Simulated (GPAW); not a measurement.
# Quasiparticle gap of MgBr2 (2H monolayer) in GPAW

Wanted: ground state, empty states, screening and self-energy for MgBr2 (2H monolayer).

Main program and level: GPAW 26.7.0; PBE and many-body steps on it, plane waves.

## (1) Starting point

The cell holds 3 atoms: 1 Mg and 2 Br. Its edges and angles: a = 3.345 Å, b = 3.345 Å, c = 14.300 Å, α = 90.0°, β = 90.0°, γ = 120.0°. Vacuum lies along c.

The start is a generated structure, not a measured one.

## (2) Relaxation

This step: GPAW 26.7.0; DFT, PBE, plane waves, PAW.

Gaps follow bond lengths, so the structure is brought to rest first.

The input, run.py:

```python
import json
import numpy as np
from gpaw.mpi import world
from ase import Atoms
from ase.constraints import FixSymmetry
from ase.filters import FrechetCellFilter
from ase.optimize import BFGS
from gpaw import GPAW, PW, FermiDirac

atoms = Atoms(['Mg', 'Br', 'Br'],
    cell=[[3.3449323500, 0.0000000000, 0.0000000000],
      [-1.6724661750, 2.8967963890, 0.0000000000],
      [0.0000000000, 0.0000000000, 14.3000000000]],
    scaled_positions=[[0.3333333333, 0.6666666667, 0.5000000000],
      [0.6666666667, 0.3333333333, 0.6141929441],
      [0.6666666667, 0.3333333333, 0.3858070559]],
    pbc=(True, True, False))
atoms.set_constraint(FixSymmetry(atoms))
atoms.calc = GPAW(mode=PW(550),
    xc='PBE',
    kpts={'size': (9, 9, 1), 'gamma': True},
    occupations=FermiDirac(0.02),
    convergence={'density': 1e-5},
    txt='relax.txt')
steps = []
opt = BFGS(FrechetCellFilter(atoms, mask=[1, 1, 0, 0, 0, 1]), logfile='bfgs.log')
opt.attach(lambda: steps.append([atoms.get_potential_energy(), atoms.cell[:], atoms.positions.copy(), atoms.get_forces()]))
converged = opt.run(fmax=0.03, steps=50)
res = {'converged': bool(converged), 'steps': steps, 'cell': atoms.cell[:], 'frac': atoms.get_scaled_positions()}

if world.rank == 0:
    with open('result.json', 'w') as f:
        json.dump(res, f, default=lambda x: x.tolist())
```

Command:

```bash
mpirun -n 8 gpaw python run.py
```

Numbers of over 12 decimals in the logs are rounded to 6 here.

Log:

```text
Step     Time          Energy          fmax
BFGS:    0        -7.978510        2.650880
BFGS:    1        -8.199211        2.252861
BFGS:    2        -8.786035        0.658345
[...]
BFGS:    7        -8.881824        0.075115
BFGS:    8        -8.882897        0.020967
```

Run time: 34 s. Hardware: 8 MPI ranks of Arm Neoverse V2, shared host; peak memory 1.6 GiB.

Relaxation path:

| step | energy less that of the first step (eV) | largest force (eV/Å) |
| --- | --- | --- |
| 1 | 0.0000 | 1.1787 |
| 2 | -0.2207 | 0.8683 |
| 3 | -0.8075 | 0.2327 |
| 4 | -0.8555 | 0.4127 |
| 5 | -0.8695 | 0.4451 |
| 6 | -0.8819 | 0.3991 |
| 7 | -0.8968 | 0.2334 |
| 8 | -0.9033 | 0.0600 |
| 9 | -0.9044 | 0.0019 |

The atoms that moved most (Å):

| atom | dx | dy | dz | length |
| --- | --- | --- | --- | --- |
| Br3 | 0.000 | 0.000 | -0.039 | 0.039 |
| Br2 | 0.000 | 0.000 | 0.039 | 0.039 |

Final coordinates:

```xyz
3
Lattice="3.7760 0.0000 0.0000 -1.8880 3.2701 0.0000 0.0000 0.0000 14.3000" Properties=species:S:1:pos:R:3
Mg    0.0000    2.1801    7.1500
Br    1.8880    1.0900    8.8224
Br    1.8880    1.0900    5.4776
```

## (3) Ground state

The ground-state density comes first.

The input, run.py:

```python
import json
import numpy as np
from gpaw.mpi import world
from ase import Atoms
from gpaw import GPAW, PW, FermiDirac

atoms = Atoms(['Mg', 'Br', 'Br'],
    cell=[[3.7759876637, 0.0000000000, 0.0000000000],
      [-1.8879938319, 3.2701012412, 0.0000000000],
      [0.0000000000, 0.0000000000, 14.3000000000]],
    scaled_positions=[[0.3333333333, 0.6666666667, 0.5000000000],
      [0.6666666667, 0.3333333333, 0.6169544949],
      [0.6666666667, 0.3333333333, 0.3830455051]],
    pbc=(True, True, False))
calc = GPAW(mode=PW(450),
    xc='PBE',
    kpts={'size': (9, 9, 1), 'gamma': True},
    occupations=FermiDirac(0.001),
    nbands=-7,
    convergence={'density': 1e-6, 'bands': -3},
    maxiter=100,
    txt='gs.txt')
atoms.calc = calc
res = {'energy': atoms.get_potential_energy()}
kpts = calc.get_ibz_k_points()
res['kpts'] = kpts
res['eigenvalues'] = [calc.get_eigenvalues(kpt=k) for k in range(len(kpts))]
res['n_electrons'] = calc.get_number_of_electrons()
calc.write('gs.gpw')

if world.rank == 0:
    with open('result.json', 'w') as f:
        json.dump(res, f, default=lambda x: x.tolist())
```

Command:

```bash
mpirun -n 8 gpaw python run.py
```

Log:

```text
__  _  _
 | _ |_)|_||  |
 |__||  | ||/\| - 26.7.0

Input parameters:
  mode=PW(ecut=450.000000),
  convergence={'density': 1e-06, 'bands': -3},
  kpts=MonkhorstPack(size=(9, 9, 1), gamma=True),
  maxiter=100,
  nbands=-7,
  occupations=Occupations(name='fermi-dirac', width=0.001, fixmagmom=False),
  xc=XC(name='PBE')
  [... matrices ...]
Diagonalizing LCAO Hamiltonian
Converting LCAO to pw mode

           Br

        Mg

           Br

Atoms  # Å, Bohr magnetons
|   | symbol |         x |        y |        z |    initial magnetic moments |
| 0 |     Mg | -0.000000 | 2.180067 | 7.150000 | ( 0.0000,  0.0000,  0.0000) |
| 1 |     Br |  1.887994 | 1.090034 | 8.822449 | ( 0.0000,  0.0000,  0.0000) |
| 2 |     Br |  1.887994 | 1.090034 | 5.477551 | ( 0.0000,  0.0000,  0.0000) |

Unit cell  # Å
| periodic |         x |        y |         z |   lengths |     angles |
|      yes |  3.775988 | 0.000000 |  0.000000 |  3.775988 |  90.000000 |
|      yes | -1.887994 | 3.270101 |  0.000000 |  3.775988 |  90.000000 |
|       no |  0.000000 | 0.000000 | 14.300000 | 14.300000 | 120.000000 |

Number of symmetries: 12
Symmetry operations  # r_c * U_cc + t_c -> r_c
|    | kind |            matrix            |
|  0 |  σ   |  1, 1, 0,  0,-1, 0,  0, 0, 1 |
|  1 |  C2  |  1, 1, 0,  0,-1, 0,  0, 0,-1 |
|  2 |  E   |  1, 0, 0,  0, 1, 0,  0, 0, 1 |
|  3 |  σ   |  1, 0, 0,  0, 1, 0,  0, 0,-1 |
|  4 |  C3  |  0, 1, 0, -1,-1, 0,  0, 0, 1 |
|  5 |  S3  |  0, 1, 0, -1,-1, 0,  0, 0,-1 |
|  6 |  σ   |  0,-1, 0, -1, 0, 0,  0, 0, 1 |
|  7 |  C2  |  0,-1, 0, -1, 0, 0,  0, 0,-1 |
|  8 |  σ   | -1, 0, 0,  1, 1, 0,  0, 0, 1 |
|  9 |  C2  | -1, 0, 0,  1, 1, 0,  0, 0,-1 |
| 10 |  C3  | -1,-1, 0,  1, 0, 0,  0, 0, 1 |
| 11 |  S3  | -1,-1, 0,  1, 0, 0,  0, 0,-1 |

BZ-sampling:
  Number of BZ points: 81
  Number of IBZ points: 12

  Monkhorst-Pack size: [9, 9, 1]
  Monkhorst-Pack shift: [0, 0, 0]

K-points  # in reciprocal-cell coordinates
|     |                                coordinates |     weight |
|   0 | (  0.00000000,   0.00000000,   0.00000000) | 0.01234568 |
|   1 | (  0.11111111,   0.00000000,   0.00000000) | 0.07407407 |
|   2 | (  0.22222222,  -0.11111111,   0.00000000) | 0.07407407 |
|   3 | (  0.22222222,   0.00000000,   0.00000000) | 0.07407407 |
|   4 | (  0.33333333,  -0.11111111,   0.00000000) | 0.14814815 |
|   5 | (  0.33333333,   0.00000000,   0.00000000) | 0.07407407 |
|   6 | (  0.33333333,   0.33333333,   0.00000000) | 0.02469136 |
|   7 | (  0.44444444,  -0.22222222,   0.00000000) | 0.07407407 |
|   8 | (  0.44444444,  -0.11111111,   0.00000000) | 0.14814815 |
|   9 | (  0.44444444,   0.00000000,   0.00000000) | 0.07407407 |
| ... |                                            |            |
|  11 | (  0.44444444,   0.44444444,   0.00000000) | 0.07407407 |

Plane wave coefficients: 3865
Cutoff: 450.000000 eV

Spin-components: 1 (collinear spins)
Bands:           19
Projectors:      15
Spin-degeneracy: 2
Datatype:        complex128

  Storage: CPU
  Wave functions: 14_099_520 bytes (1_762_440 per core)
  Projectors: 16_325_760 bytes (2_040_720 per core)
  [... matrices ...]
Parallelization:
  kpt:    4
  domain: 2
  band:   1

Density:
  Valence electrons: 24.0
  Components: 1
  Grid points: [20 20 70]
  Charge: 0.0  # |e|

Potential:
  Grid points: [20 20 70]

species:
  Mg:
    name:    Magnesium
    Z:       12.0
    valence: 10
    core:    2
    charge:  0.0  # [|e|]
    compensation charges:
      type: gauss
      rc: 0.33  # [Å]
      lmax: 2
    cutoffs:
      filter: 1.86  # [Å]
      core: 0.54  # [Å]
    projectors
    | kind |    occ | energy [eV] | rcut [Å] |
    |   2s |  2.000 |     -79.840 |    1.090 |
    |   3s |  2.000 |      -4.705 |    1.090 |
    |   2p |  6.000 |     -46.613 |    1.085 |
    |   3p |  0.000 |      -1.330 |    1.085 |
    |    d |        |       0.000 |    1.037 |

    Using partial waves for Mg as LCAO basis

  Br:
    name:    Bromine
    Z:       35.0
    valence: 7
    core:    28
    charge:  0.0  # [|e|]
    compensation charges:
      type: gauss
      rc: 0.35  # [Å]
      lmax: 2
    cutoffs:
      filter: 1.98  # [Å]
      core: 2.38  # [Å]
    projectors
    | kind |    occ | energy [eV] | rcut [Å] |
    |   4s |  2.000 |     -20.121 |    1.111 |
    |   4p |  5.000 |      -7.861 |    1.111 |
    |    s |        |       7.091 |    1.111 |
    |    p |        |      19.351 |    1.111 |
    |    d |        |       0.000 |    1.111 |

    Using partial waves for Br as LCAO basis

Reference energy: -147254.140347  # eV

eigensolver:
  PPCG
  Converge bands: -3
  niter=2

density mixing:
  MSR1-Mixer
  Pratt-step length: 0.05
  Maximum mixing coefficient: 0.75
  Old densities: 10
  SVD Regularization: 0.005
  Good broyden scale: 1.0
  Trust region scale: 1.0
  Backstep threshold: 4.0
  History deletion threshold: 6.0
  Fourier metric: weight=20.0, sigma=0.015

occupation numbers:
  Fermi-Dirac:
    width: 0.0010  # eV

poisson solver:
  ecut: 3600.000000  # eV

xc functional:
  name: PBE with 2 nearest neighbor stencil

Initialization done in: 0.719 s

convergence criteria:
- Maximum integral of absolute [dens]ity change: 1e-06 electrons / valence electron
- Maximum [total energy] change in last 3 cyles: 0.0005 eV / valence electron
- Maximum integral of absolute [eigenst]ate change: 4e-08 eV^2 / valence electron
maximum number of iterations: 100

SCF iterations
|iter     |     time |      energy | eigst |  dens |
|iter:   1|  |   -9.145080 | +0.63 |       |
|iter:   2|  |   -9.085117 | +0.44 | -1.27 |
|iter:   3|  |   -8.859882 | -0.77 | -1.31 |
|iter:   4|  |   -8.859886 | -1.58 | -1.86 |
|iter:   5|  |   -8.859944c| -2.33 | -2.24 |
|iter:   6|  |   -8.860095c| -3.18 | -2.56 |
|iter:   7|  |   -8.860109c| -4.36 | -3.43 |
|iter:   8|  |   -8.860111c| -4.77 | -4.01 |
|iter:   9|  |   -8.860111c| -5.33 | -4.55 |
|iter:  10|  |   -8.860111c| -5.70 | -5.49 |
|iter:  11|  |   -8.860111c| -6.34 | -5.79 |
|iter:  12|  |   -8.860111c| -7.10 | -6.17c|
|iter:  13|  |   -8.860111c| -7.47c| -6.67c|

Converged in 13 steps
SCF loop duration: 2.892 s (0.222 s/step)
Energy contributions relative to reference atoms: (reference = -147254.140347)
  [... matrices ...]
Energy contributions:
  Kinetic:          10.190248
  Coulomb:          -9.324232
  Zero:             -0.079101
  External:          0.000000
  Xc:               -9.647026
  Entropy:          -0.000000
  Spinorbit:         0.000000
  ----------------------------
  Free energy:      -8.860111
  Extrapolated:     -8.860111

dipole moment: (1.415816, -0.817428, -0.000021)  # |e|*Ang

Fermi level: -1.298
Eigenvalues  # (at kpt = [0.000, 0.000, 0.000])
| band index |      eig [eV] | occ [0-2] |
|          0 |       -78.295 |     2.000 |
|        ... |               |           |
|          4 |       -17.070 |     2.000 |
|          5 |       -16.610 |     2.000 |
|          6 |        -6.678 |     2.000 |
|          7 |        -4.059 |     2.000 |
|          8 |        -3.684 |     2.000 |
|          9 |        -3.684 |     2.000 |
|         10 |        -3.257 |     2.000 |
|         11 |        -3.257 |     2.000 |
|         12 |         0.503 |     0.000 |
|         13 |         2.854 |     0.000 |
|         14 |         3.389 |     0.000 |
|         15 |         4.352 |     0.000 |
|         16 |         5.335 |     0.000 |
|         17 |         5.515 |     0.000 |
|         18 |         5.515 |     0.000 |

Gap: 3.759 eV
Transition (v -> c):
  (s=0, k=0, n=11, [0.00, 0.00, 0.00]) -> (s=0, k=0, n=12, [0.00, 0.00, 0.00])
No difference between direct/indirect transitions
vacuum-level: 3.895  # V
# Writing to gs.gpw (mode='')
  [... matrices ...]
```

It took 5.5 s on 8 MPI ranks; peak memory 1.3 GiB.

Numbers from this step:

```
total energy               : -8.860 eV
gap                        : 3.759 eV
k of the valence top       : 0, 0, 0
k of the conduction bottom : 0, 0, 0
least direct gap           : 3.759 eV
```

The gap is direct, at Γ.

## (4) Bands along the symmetry lines

The cheap functional maps the bands first; the places of the edges decide which points the dearer methods must see.

The input, run.py:

```python
import json
import numpy as np
from gpaw.mpi import world
from gpaw import GPAW

path = [[0.000000, 0.000000, 0.000000],
    [0.062500, 0.000000, 0.000000],
    [0.125000, 0.000000, 0.000000],
    [0.187500, 0.000000, 0.000000],
    [0.250000, 0.000000, 0.000000],
    [0.312500, 0.000000, 0.000000],
    [0.375000, 0.000000, 0.000000],
    [0.437500, 0.000000, 0.000000],
    [0.500000, 0.000000, 0.000000],
    [0.479167, 0.041667, 0.000000],
    [0.458333, 0.083333, 0.000000],
    [0.437500, 0.125000, 0.000000],
    [0.416667, 0.166667, 0.000000],
    [0.395833, 0.208333, 0.000000],
    [0.375000, 0.250000, 0.000000],
    [0.354167, 0.291667, 0.000000],
    [0.333333, 0.333333, 0.000000],
    [0.291667, 0.291667, 0.000000],
    [0.250000, 0.250000, 0.000000],
    [0.208333, 0.208333, 0.000000],
    [0.166667, 0.166667, 0.000000],
    [0.125000, 0.125000, 0.000000],
    [0.083333, 0.083333, 0.000000],
    [0.041667, 0.041667, 0.000000],
    [0.000000, 0.000000, 0.000000]]
calc = GPAW('gs.gpw').fixed_density(kpts=path,
    symmetry='off',
    nbands=22,
    convergence={'bands': 18},
    txt='bands.txt')
res = {}
kpts = calc.get_ibz_k_points()
res['kpts'] = kpts
res['eigenvalues'] = [calc.get_eigenvalues(kpt=k) for k in range(len(kpts))]
res['n_electrons'] = calc.get_number_of_electrons()

if world.rank == 0:
    with open('result.json', 'w') as f:
        json.dump(res, f, default=lambda x: x.tolist())
```

Command:

```bash
mpirun -n 8 gpaw python run.py
```

Log:

```text
Diagonalizing LCAO Hamiltonian
Converting LCAO to pw mode
convergence criteria:
- Maximum integral of absolute [eigenst]ate change: 4e-08 eV^2 / valence electron
maximum number of iterations: 100

SCF iterations
|iter     |     time |      energy | eigst |  dens |
|iter:   1|  |             | +1.34 |       |
|iter:   2|  |             | +0.64 |       |
|iter:   3|  |             | -0.37 |       |
[...]
|iter:  10|  |             | -6.45 |       |
|iter:  11|  |             | -7.08 |       |
|iter:  12|  |             | -7.65c|       |
SCF steps: 12
  __  _  _
 | _ |_)|_||  |
 |__||  | ||/\| - 26.7.0

Input parameters:
  mode=PW(ecut=450.000000),
  convergence={'bands': 18},
  gpts=array([20, 20, 70]),
  kpts=KPoints(kpts=array([[0.      , 0.      , 0.      ],
         [0.0625  , 0.      , 0.      ],
         [0.125   , 0.      , 0.      ],
         [0.1875  , 0.      , 0.      ],
[...]
[0.479167, 0.041667, 0.      ],
         [0.458333, 0.083333, 0.      ],
[...]
[0.416667, 0.166667, 0.      ],
[...]
[0.25    , 0.25    , 0.      ],
[...]
[0.125   , 0.125   , 0.      ],
         [0.083333, 0.083333, 0.      ],
         [0.041667, 0.041667, 0.      ],
         [0.      , 0.      , 0.      ]])),
  maxiter=100,
  nbands=22,
  occupations=Occupations(name='fermi-dirac', width=0.001, fixmagmom=False),
  parallel={},
  symmetry=Symmetry(point_group=False, time_reversal=False),
  xc=XC(name='PBE')
  [... matrices ...]
timing:  # [seconds]
  Total: 0.040  # ━━━━━━━━━━━━━━━━━━━━━━━━━━━━━━━━━━━━━━━━━━━━━━━━━━━━━━━━━━━
```

Run time: 7 s. Hardware: 8 MPI ranks; peak memory 1.4 GiB.

Numbers from this step:

```
gap                        : 3.759 eV
k of the valence top       : 0, 0, 0
k of the conduction bottom : 0, 0, 0
least direct gap           : 3.759 eV
```

The gap is 3.759 eV, as in the run before at this level.

The electronic bands at the labelled points (eV, zero at the top of the highest filled band):

| point | band 9 | band 10 | band 11 | band 12 | band 13 | band 14 | band 15 | band 16 |
| --- | --- | --- | --- | --- | --- | --- | --- | --- |
| Γ | -0.43 | -0.43 | 0.00 | 0.00 | 3.76 | 6.11 | 6.65 | 7.61 |
| halfway | -1.51 | -0.79 | -0.54 | -0.32 | 4.91 | 6.37 | 7.27 | 7.43 |
| M | -2.41 | -1.11 | -0.61 | -0.26 | 4.65 | 5.05 | 7.30 | 8.87 |
| halfway | -2.37 | -1.77 | -1.13 | -0.23 | 4.86 | 5.72 | 8.28 | 8.33 |
| K | -2.27 | -2.07 | -1.83 | -0.19 | 5.37 | 5.46 | 9.05 | 9.58 |
| halfway | -1.68 | -1.14 | -0.59 | -0.48 | 5.11 | 6.72 | 7.05 | 7.89 |
| Γ | -0.43 | -0.43 | 0.00 | 0.00 | 3.76 | 6.11 | 6.65 | 7.61 |

## (5) Empty states on the mesh, 9×9×1 mesh, 296 bands

The sums over transitions need many empty states on a uniform mesh; this step solves for them.

The input, run.py:

```python
import json
import numpy as np
from gpaw.mpi import world
from gpaw import GPAW

calc = GPAW('gs.gpw').fixed_density(kpts={'size': (9, 9, 1), 'gamma': True},
    parallel={'domain': 1, 'band': 1},
    txt='nscf.txt')
calc.diagonalize_full_hamiltonian(nbands=296)
calc.write('full.gpw', mode='all')
res = {}
kpts = calc.get_ibz_k_points()
res['kpts'] = kpts
res['eigenvalues'] = [calc.get_eigenvalues(kpt=k) for k in range(len(kpts))]
res['n_electrons'] = calc.get_number_of_electrons()

if world.rank == 0:
    with open('result.json', 'w') as f:
        json.dump(res, f, default=lambda x: x.tolist())
```

Command:

```bash
mpirun -n 8 gpaw python run.py
```

Log:

```text
Diagonalizing LCAO Hamiltonian
Converting LCAO to pw mode
convergence criteria:
- Maximum integral of absolute [eigenst]ate change: 4e-08 eV^2 / valence electron
maximum number of iterations: 100

SCF iterations
|iter     |     time |      energy | eigst |  dens |
|iter:   1|  |             | +0.86 |       |
|iter:   2|  |             | +0.19 |       |
|iter:   3|  |             | -0.63 |       |
[...]
|iter:  13|  |             | -7.10 |       |
|iter:  14|  |             | -7.38 |       |
|iter:  15|  |             | -7.43c|       |
SCF steps: 15
  __  _  _
 | _ |_)|_||  |
 |__||  | ||/\| - 26.7.0

Input parameters:
  mode=PW(ecut=450.000000),
  convergence={'density': 1e-06, 'bands': -3},
  gpts=array([20, 20, 70]),
  kpts=MonkhorstPack(size=(9, 9, 1), gamma=True),
  maxiter=100,
  nbands=19,
  occupations=Occupations(name='fermi-dirac', width=0.001, fixmagmom=False),
  parallel={'domain': 1, 'band': 1},
  xc=XC(name='PBE')
Matrix size: 3865x3865
# Writing to full.gpw (mode='all')
  [... matrices ...]

timing:  # [seconds]
  Total: 98.823  # ━━━━━━━━━━━━━━━━━━━━━━━━━━━━━━━━━━━━━━━━━━━━━━━━━━━━━━━━━━
```

It took 1.7 min on 8 MPI ranks; peak memory 8.6 GiB.

This step gave:

```yaml
gap: 3.759 eV
k_of_the_valence_top: 0, 0, 0
k_of_the_conduction_bottom: 0, 0, 0
least_direct_gap: 3.759 eV
k_points_computed: 12
lowest_point_of_the_top_converged_band_above_the_valence_top: 80.4178 eV
```

On this mesh the gap is 3.759 eV.

[end of part 1 of 2]

[Paths, hosts, dates, memory and timing lines, banners, echoed tables and standing remarks are left out of the program output.]

[Logs are printed without paths, hosts, clocks, repeated set-up lines and the standing remarks that a program may print on its own settings, such as how far it seeks lower states.]

[Runs of the session that timed out or met a known fault of the program may be left out.]

[Hosts, paths, dates, database ids (printed as entryN), source tags and the programs' standing remarks are cut or masked in the printed files.]
